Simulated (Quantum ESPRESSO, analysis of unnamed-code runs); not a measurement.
## Vibrations at Mg_B in BN (F-43m) from displaced atoms (Quantum ESPRESSO)

Aim: the highest vibrational modes at Mg_B in BN (F-43m), charge −1, from forces under small displacements. Model: a cell of 64 host atoms with 1 B taken out and 1 Mg put in.

Method: Quantum ESPRESSO plane-wave DFT, LDA, GBRV 1.5 LDA potentials; relaxation and finite-displacement force constants of a defect supercell, in Quantum ESPRESSO 7.5.

## Step 1: Starting point

The cell holds 64 atoms: 31 B, 32 N and 1 Mg. Its edges and angles: a = 7.169 Å, b = 7.169 Å, c = 7.169 Å, α = 90.0°, β = 90.0°, γ = 90.0°. It derives from BN. Nearest the centre at fractional (0.500, 0.500, 0.500): Mg57 at 0.03 Å, N46 at 1.54 Å, N8 at 1.55 Å, N53 at 1.56 Å, N31 at 1.57 Å, B60 at 2.51 Å, B28 at 2.52 Å, B34 at 2.52 Å. The cell carries charge −1.

The host's cell was relaxed beforehand at this level; the supercell's shortest repeat is 7.2 Å, and it is sampled at the zone centre.

## Step 2: Relaxation

Harmonic modes want a structure without forces; the start is slightly displaced and has no symmetry.

The input, pw.in:

```
&CONTROL
  calculation = 'relax'
  prefix = 'pwscf'
  outdir = './tmp'
  pseudo_dir = './pseudo'
  tprnfor = .true.
  disk_io = 'low'
  nstep = 90
  forc_conv_thr = 0.00047
  etot_conv_thr = 0.0001
/
&SYSTEM
  ibrav = 0
  A = 7.16906862
  nat = 64
  ntyp = 3
  ecutwfc = 45
  ecutrho = 360
  nbnd = 140
  occupations = 'smearing'
  smearing = 'fd'
  degauss = 0.00073499
  tot_charge = -1
  nosym = .true.
/
&ELECTRONS
  conv_thr = 6d-08
  electron_maxstep = 100
  mixing_beta = 0.5
/
&IONS
  ion_dynamics = 'bfgs'
/
ATOMIC_SPECIES
B     10.8100 b_lda_v1.4.uspp.F.UPF
N     14.0070 n_lda_v1.2.uspp.F.UPF
Mg    24.3050 mg_lda_v1.4.uspp.F.UPF
CELL_PARAMETERS alat
   1.0000000004    0.0000000000    0.0000000000
   0.0000000000    0.0000000000   -1.0000000004
   0.0000000000    1.0000000004    0.0000000000
ATOMIC_POSITIONS alat
B     -0.0064479666   -0.0006592427    0.0020854354
B     -0.0012861805    0.2507400486   -0.2515998331
B      0.2476655193    0.2493481364   -0.0010735378
B      0.2479254612    0.0015838954   -0.2464005433
N      0.1210738924    0.3745853862   -0.1249512871
N      0.1263476361    0.1242990992   -0.3732271765
N      0.3740772234    0.1244864929   -0.1265848209
N      0.3728977890    0.3746833546   -0.3783066060
B     -0.0013271412    0.5009194292   -0.0025960092
B      0.0038394665    0.7516919758   -0.2498163638
B      0.2477634013    0.7505819995   -0.0000376022
B      0.2483680877    0.4992779807   -0.2493733641
N      0.1243301645    0.8740638624   -0.1256121935
N      0.1262356018    0.6249227696   -0.3745334326
N      0.3776339680    0.6265201877   -0.1280429251
N      0.3717425819    0.8749175631   -0.3713559642
B     -0.0008263889   -0.0033011820   -0.4952072327
B     -0.0019070933    0.2484133165   -0.7476312373
B      0.2525130980    0.2474947676   -0.5001114067
B      0.2492121641    0.0048252042   -0.7483242304
N      0.1232754836    0.3743351717   -0.6259662158
N      0.1255905186    0.1264419815   -0.8745957103
N      0.3765144355    0.1247178993   -0.6240227152
N      0.3760400874    0.3772661061   -0.8748902460
B     -0.0028849821    0.4999000505   -0.5025573346
B      0.0009526636    0.7488405892   -0.7473471660
B      0.2464741866    0.7496354417   -0.5021736020
B      0.2518327619    0.5042896192   -0.7489515996
N      0.1231718883    0.8741703271   -0.6233249044
N      0.1243263476    0.6215224510   -0.8760460319
N      0.3727689713    0.6275947287   -0.6242390018
N      0.3729201233    0.8737567486   -0.8744351164
B      0.5008851397    0.0001866863   -0.0021973529
B      0.4995276406    0.2504095841   -0.2517356964
B      0.7444622866    0.2509440172    0.0021218509
B      0.7500252061    0.0022460594   -0.2505677424
N      0.6302213371    0.3754957835   -0.1231595081
N      0.6214212720    0.1243031910   -0.3730274468
N      0.8716358934    0.1273502680   -0.1265514175
N      0.8758138723    0.3751802060   -0.3737714322
B      0.4978534611    0.4995365779   -0.0008235218
B      0.5004364707    0.7507518313   -0.2506319872
B      0.7489271865    0.7516872985    0.0018107326
B      0.7481892623    0.4963417885   -0.2502885979
N      0.6217047572    0.8774324565   -0.1211540447
N      0.6247813221    0.6259041093   -0.3782750304
N      0.8743424402    0.6236218817   -0.1260784110
N      0.8775750692    0.8721082347   -0.3732236437
B      0.5033891458    0.0009813774   -0.5000609037
B      0.4980436817    0.2466296155   -0.7533926920
B      0.7487552787    0.2484362210   -0.5019420421
B      0.7561444882   -0.0043893118   -0.7477865481
N      0.6267793992    0.3756113948   -0.6246224541
N      0.6250044048    0.1217666033   -0.8758792294
N      0.8756995136    0.1279537196   -0.6238214368
N      0.8783370052    0.3712092825   -0.8787994769
Mg     0.4993081350    0.4960696255   -0.4987879799
B      0.5027742997    0.7501141337   -0.7526957629
B      0.7533711330    0.7504192525   -0.5020157461
B      0.7464129475    0.5006574951   -0.7488822043
N      0.6269748529    0.8750193871   -0.6251364286
N      0.6253547367    0.6225296373   -0.8736703580
N      0.8717055252    0.6235661046   -0.6227279168
N      0.8743041107    0.8784896284   -0.8743473542
K_POINTS gamma
```

Run with:

```console
$ OMP_NUM_THREADS=1 mpirun -n 4 pw.x -in pw.in > pw.out
```

The program printed:

```text
[shortened: banners, details of potentials and solvers, and blank lines are left out]
     gamma-point specific algorithms are used
     bravais-lattice index     =            0
     lattice parameter (alat)  =      13.5476  a.u.
     unit-cell volume          =    2486.4791 (a.u.)^3
     number of atoms/cell      =           64
     number of atomic types    =            3
     number of electrons       =       264.00
     number of Kohn-Sham states=          140
     kinetic-energy cutoff     =      45.0000  Ry
     charge density cutoff     =     360.0000  Ry
     scf convergence threshold =      6.0E-08
     mixing beta               =       0.5000
     number of iterations used =            8  plain     mixing
     energy convergence thresh.=      1.0E-04
     force convergence thresh. =      4.7E-04
     Exchange-correlation=  SLA  PZ   NOGX NOGC
                           (   1   1   0   0   0   0   0)
     nstep                     =           90
     crystal axes: (cart. coord. in units of alat)
               a(1) = (   1.000000   0.000000   0.000000 )
               a(2) = (   0.000000   0.000000  -1.000000 )
               a(3) = (   0.000000   1.000000   0.000000 )
     PseudoPot. # 1 for B  read from file:
     b_lda_v1.4.uspp.F.UPF
     Pseudo is Ultrasoft + core correction, Zval =  3.0
     PseudoPot. # 2 for N  read from file:
     n_lda_v1.2.uspp.F.UPF
     Pseudo is Ultrasoft + core correction, Zval =  5.0
     PseudoPot. # 3 for Mg read from file:
     mg_lda_v1.4.uspp.F.UPF
     Pseudo is Ultrasoft, Zval = 10.0
[...]
atomic species   valence    mass     pseudopotential
     B                 3.00    10.81000     B ( 1.00)
     N                 5.00    14.00700     N ( 1.00)
     Mg               10.00    24.30500     Mg( 1.00)
     No symmetry found
     site n.     atom                  positions (alat units)
         1        B      tau(   1) = (  -0.0064480  -0.0006592   0.0020854  )
         2        B      tau(   2) = (  -0.0012862   0.2507400  -0.2515998  )
         3        B      tau(   3) = (   0.2476655   0.2493481  -0.0010735  )
         4        B      tau(   4) = (   0.2479255   0.0015839  -0.2464005  )
[...]
number of k points=     1  Fermi-Dirac smearing, width (Ry)=  0.0007
                       cart. coord. in units 2pi/alat
        k(    1) = (   0.0000000   0.0000000   0.0000000), wk =   2.0000000
     Dense  grid:   143313 G-vectors     FFT dimensions: (  81,  81,  81)
     Smooth grid:    50657 G-vectors     FFT dimensions: (  60,  60,  60)
     starting charge     262.6922, renormalised to     264.0000
     Self-consistent Calculation
     iteration #  1     ecut=    45.00 Ry     beta= 0.50
     total energy              =    -970.48213608 Ry
     estimated scf accuracy    <       8.63242177 Ry
     iteration #  2     ecut=    45.00 Ry     beta= 0.50
     total energy              =    -972.27267407 Ry
     estimated scf accuracy    <       0.94304930 Ry
     iteration #  3     ecut=    45.00 Ry     beta= 0.50
     total energy              =    -972.34562124 Ry
     estimated scf accuracy    <       0.18883343 Ry
[...]
[... 45 further cycles ...]
[...]
estimated scf accuracy    <       0.00000026 Ry
     iteration #  4     ecut=    45.00 Ry     beta= 0.50
     total energy              =    -972.92057114 Ry
     estimated scf accuracy    <       0.00000002 Ry
     iteration #  5     ecut=    45.00 Ry     beta= 0.50
     total energy              =    -972.92057114 Ry
     estimated scf accuracy    <          2.9E-09 Ry
     iteration #  6     ecut=    45.00 Ry     beta= 0.50
     End of self-consistent calculation
          k = 0.0000 0.0000 0.0000 (  6399 PWs)   bands (ev):
   -59.6091 -27.1416 -27.1413 -27.1413  -8.9076  -6.9652  -6.9647  -6.9137
    -6.9131  -6.9123  -6.5848  -5.2076  -5.2070  -5.2064  -5.2053  -5.2049
    -5.1246  -5.1244  -5.1238  -5.0130  -5.0123  -5.0122  -4.7328  -4.3327
    -4.3323  -4.3321  -3.9040  -3.0808  -3.0804  -3.0799  -2.7125  -2.7124
[...]
the Fermi energy is    13.7592 ev
!    total energy              =    -972.92057114 Ry
     estimated scf accuracy    <          1.1E-10 Ry
     smearing contrib. (-TS)   =       0.00000000 Ry
     internal energy E=F+TS    =    -972.92057114 Ry
     The total energy is F=E-TS. E is the sum of the following terms:
     one-electron contribution =      61.99500249 Ry
     hartree contribution      =     162.00272524 Ry
     xc contribution           =    -288.79342058 Ry
     ewald contribution        =    -908.12487828 Ry
     convergence has been achieved in   6 iterations
     Forces acting on atoms (cartesian axes, Ry/au):
     atom    1 type  1   force =     0.00005806   -0.00001062   -0.00011689
     atom    2 type  1   force =     0.00024848    0.00024608   -0.00044157
     atom    3 type  1   force =     0.00033822    0.00023497   -0.00025826
     atom    4 type  1   force =     0.00033413    0.00007799   -0.00068352
[...]
Total force =     0.003504     Total SCF correction =     0.000022
     Energy error            =      3.4E-05 Ry
     Gradient error          =      7.8E-04 Ry/Bohr
     number of scf cycles    =   8
     number of bfgs steps    =   7
     energy             old  =    -972.9205375752 Ry
     energy             new  =    -972.9205711377 Ry
     CASE: energy            _new < energy            _old
     new trust radius        =       0.0017981588 bohr
     new conv_thr            =       0.0000000006 Ry
ATOMIC_POSITIONS (alat)
B               -0.0004553501       -0.0001379617        0.0001070210
B               -0.0013618012        0.2495183879       -0.2495518831
B                0.2492210045        0.2495355306        0.0010333776
B                0.2491923227       -0.0010343313       -0.2495431270
[...]
Self-consistent Calculation
     iteration #  1     ecut=    45.00 Ry     beta= 0.50
     total energy              =    -972.92058159 Ry
     estimated scf accuracy    <       0.00000498 Ry
     iteration #  2     ecut=    45.00 Ry     beta= 0.50
     total energy              =    -972.92058208 Ry
     estimated scf accuracy    <       0.00000057 Ry
     iteration #  3     ecut=    45.00 Ry     beta= 0.50
     total energy              =    -972.92058209 Ry
     estimated scf accuracy    <       0.00000010 Ry
     iteration #  4     ecut=    45.00 Ry     beta= 0.50
     total energy              =    -972.92058211 Ry
     estimated scf accuracy    <          8.6E-09 Ry
     iteration #  5     ecut=    45.00 Ry     beta= 0.50
     total energy              =    -972.92058211 Ry
     estimated scf accuracy    <          1.1E-09 Ry
     iteration #  6     ecut=    45.00 Ry     beta= 0.50
     End of self-consistent calculation
          k = 0.0000 0.0000 0.0000 (  6399 PWs)   bands (ev):
   -59.6065 -27.1389 -27.1389 -27.1388  -8.9074  -6.9661  -6.9657  -6.9131
    -6.9127  -6.9122  -6.5829  -5.2062  -5.2060  -5.2058  -5.2057  -5.2054
    -5.1258  -5.1256  -5.1253  -5.0121  -5.0120  -5.0118  -4.7324  -4.3329
    -4.3329  -4.3327  -3.9034  -3.0799  -3.0798  -3.0797  -2.7133  -2.7132
[...]
the Fermi energy is    13.7591 ev
!    total energy              =    -972.92058211 Ry
     estimated scf accuracy    <          4.2E-11 Ry
     smearing contrib. (-TS)   =       0.00000000 Ry
     internal energy E=F+TS    =    -972.92058211 Ry
     The total energy is F=E-TS. E is the sum of the following terms:
     one-electron contribution =      61.97632556 Ry
     hartree contribution      =     162.01273190 Ry
     xc contribution           =    -288.79308489 Ry
     ewald contribution        =    -908.11655467 Ry
     convergence has been achieved in   6 iterations
     Forces acting on atoms (cartesian axes, Ry/au):
     atom    1 type  1   force =     0.00005379   -0.00007797    0.00009468
     atom    2 type  1   force =    -0.00007144    0.00017008   -0.00018543
     atom    3 type  1   force =     0.00010291    0.00014578   -0.00000307
     atom    4 type  1   force =     0.00025116   -0.00008420   -0.00021671
[...]
Total force =     0.001625     Total SCF correction =     0.000012
     Energy error            =      1.1E-05 Ry
     Gradient error          =      4.0E-04 Ry/Bohr
     bfgs converged in   9 scf cycles and   8 bfgs steps
     (criteria: energy <  1.0E-04 Ry, force <  4.7E-04 Ry/Bohr)
     End of BFGS Geometry Optimization
     Final energy             =    -972.9205821076 Ry
Begin final coordinates
ATOMIC_POSITIONS (alat)
B               -0.0004553501       -0.0001379617        0.0001070210
B               -0.0013618012        0.2495183879       -0.2495518831
B                0.2492210045        0.2495355306        0.0010333776
B                0.2491923227       -0.0010343313       -0.2495431270
[...]
End final coordinates
   JOB DONE.
```

Elapsed: 93 s, on 4 MPI ranks of Arm Neoverse V1, shared host; peak memory 0.91 GiB.

Step by step:

```csv
step,energy less that of the first step (eV)
0,0.0000
1,-6.8515
2,-7.4392
3,-7.5310
4,-7.5517
5,-7.5544
6,-7.5554
7,-7.5559
8,-7.5560
```

The atoms that moved most (Å):

```csv
atom,dx,dy,dz,length
N46,0.143,0.137,0.169,0.261
N8,-0.134,-0.144,0.170,0.260
N53,0.130,-0.151,-0.148,0.248
N31,-0.132,0.126,-0.150,0.236
B44,0.031,0.057,0.025,0.070
B60,0.045,-0.038,-0.030,0.066
B58,-0.055,0.020,-0.002,0.059
B19,-0.043,-0.005,0.034,0.055
```

From the first step to the last the energy fell by 7.556 eV, and the largest move was 0.26 Å (N46 and 1 other atom alike).

## Step 3: Displaced atoms

Forces at +u and −u give one row of force constants by a central difference; the threshold is tighter, since small differences of forces are read.

5 atoms, those nearest to the centre (N8, N31, N46, N53 and Mg57) are moved by ±0.015 Å along x, y and z, one at a time: 30 runs. The first:

The input, pw.in:

```
&CONTROL
  calculation = 'scf'
  prefix = 'pwscf'
  outdir = './tmp'
  pseudo_dir = './pseudo'
  tprnfor = .true.
  disk_io = 'low'
/
&SYSTEM
  ibrav = 0
  A = 7.16906862
  nat = 64
  ntyp = 3
  ecutwfc = 45
  ecutrho = 360
  nbnd = 140
  occupations = 'smearing'
  smearing = 'fd'
  degauss = 0.00073499
  tot_charge = -1
  nosym = .true.
/
&ELECTRONS
  conv_thr = 1d-09
  electron_maxstep = 100
  mixing_beta = 0.5
  startingpot = 'file'
  startingwfc = 'file'
/
ATOMIC_SPECIES
B     10.8100 b_lda_v1.4.uspp.F.UPF
N     14.0070 n_lda_v1.2.uspp.F.UPF
Mg    24.3050 mg_lda_v1.4.uspp.F.UPF
CELL_PARAMETERS alat
   1.0000000004    0.0000000000    0.0000000000
   0.0000000000    0.0000000000   -1.0000000004
   0.0000000000    1.0000000004    0.0000000000
ATOMIC_POSITIONS alat
B     -0.0004553501   -0.0001379617    0.0001070210
B     -0.0013618012    0.2495183878   -0.2495518831
[... 5 atom lines left out ...]
N      0.3563544967    0.3546165282   -0.3546164606
[... 22 atom lines left out ...]
N      0.3543381498    0.6451179386   -0.6450966351
[... 14 atom lines left out ...]
N      0.6447156676    0.6450623883   -0.3546964685
[... 6 atom lines left out ...]
N      0.6448703222    0.3545160090   -0.6452418807
[... 3 atom lines left out ...]
Mg     0.4995878357    0.4996779283   -0.4999903196
[... 1 atom line left out ...]
B      0.7525591733    0.7528988219   -0.4954472958
[... 4 atom lines left out ...]
N      0.8745767779    0.8748686838   -0.8749145502
K_POINTS gamma
```

The program printed:

```text
[shortened: banners, details of potentials and solvers, and blank lines are left out]
[banner, memory and clock lines left out]
     gamma-point specific algorithms are used
     bravais-lattice index     =            0
     lattice parameter (alat)  =      13.5476  a.u.
     unit-cell volume          =    2486.4791 (a.u.)^3
     number of atoms/cell      =           64
     number of atomic types    =            3
     number of electrons       =       264.00
     number of Kohn-Sham states=          140
     kinetic-energy cutoff     =      45.0000  Ry
     charge density cutoff     =     360.0000  Ry
     scf convergence threshold =      1.0E-09
     mixing beta               =       0.5000
     number of iterations used =            8  plain     mixing
     Exchange-correlation=  SLA  PZ   NOGX NOGC
                           (   1   1   0   0   0   0   0)
     crystal axes: (cart. coord. in units of alat)
               a(1) = (   1.000000   0.000000   0.000000 )
[...]
The initial density is read from file :
     ./tmp/pwscf.save/charge-density
     Self-consistent Calculation
     iteration #  1     ecut=    45.00 Ry     beta= 0.50
     total energy              =    -972.91636128 Ry
     estimated scf accuracy    <       0.01699643 Ry
     iteration #  2     ecut=    45.00 Ry     beta= 0.50
[...]
total energy              =    -972.92023023 Ry
     estimated scf accuracy    <          1.2E-09 Ry
     iteration #  9     ecut=    45.00 Ry     beta= 0.50
[...]
k = 0.0000 0.0000 0.0000 (  6399 PWs)   bands (ev):
   -59.5886 -27.1236 -27.1211 -27.1209  -8.9075  -6.9667  -6.9664  -6.9134
[...]
the Fermi energy is    13.7608 ev
!    total energy              =    -972.92023023 Ry
     estimated scf accuracy    <          1.6E-10 Ry
[...]
convergence has been achieved in   9 iterations
     Forces acting on atoms (cartesian axes, Ry/au):
     atom    1 type  1   force =    -0.00002037   -0.00006392    0.00008048
[...]
Total force =     0.028613     Total SCF correction =     0.000021
```

Elapsed: 13 s, on 4 MPI ranks; peak memory 0.76 GiB.

Force on Mg57 when it is itself moved (eV/Å):

```csv
move,Fx,Fy,Fz
−x,0.4550,0.0076,0.0033
+x,-0.4616,0.0084,0.0048
−y,-0.0037,0.4663,0.0043
+y,-0.0029,-0.4505,0.0038
−z,-0.0040,0.0083,0.4624
+z,-0.0025,0.0077,-0.4543
```

The 30 runs took 6.1 min together.

## Step 4: The modes

The force constants among the moved atoms are symmetrised, corrected on the diagonal by the sum over all atoms, weighted by the masses and diagonalised.

Frequencies (cm⁻¹): 402, 402, 403, 891, 891, 892, 919, 919, 919, 921, 921, 942, 1008, 1008, 1009.

The highest, neighbours within 1.3 cm⁻¹ together:

```csv
mode (cm⁻¹),modes,mostly on,share
1009,3,4 N atoms,0.79
942,1,4 N atoms,1.00
921,2,4 N atoms,1.00
919,3,4 N atoms,1.00
891,3,4 N atoms,1.00
```

## Step 5: Results

| Item | Value |
| --- | --- |
| atoms displaced | 5 |
| highest modes | 1009 (3 modes), 942, 921 (2 modes), 919 (3 modes) cm⁻¹ |
| highest mode lies on | 4 N atoms, share 0.79 |

The highest mode lies at 1009 cm⁻¹, with a share of 0.79 on 4 N atoms. In the relaxed cell the nearest neighbours of Mg57 are N53 at 1.80 Å, N8 at 1.80 Å and N31 at 1.80 Å. The host's spectrum isn't part of this session; modes inside it are discrete here only because the other atoms are held. The runs told in this session's steps took 7.7 min of wall time together, on 4 MPI ranks. Limits: harmonic modes at zero temperature, one cell at the zone centre, and LDA's own bond lengths, which move frequencies by a few per cent; hydrogen in a bridge or a short hydrogen bond is strongly anharmonic, and modes on the outer displaced atoms depend on the cut.

[Logs are printed without paths, hosts, clocks, repeated set-up lines and the standing remarks that a program may print on its own settings, such as how far it seeks lower states.]

[Hosts, paths, dates, database ids (printed as entryN), source tags and the programs' standing remarks are cut or masked in the printed files.]
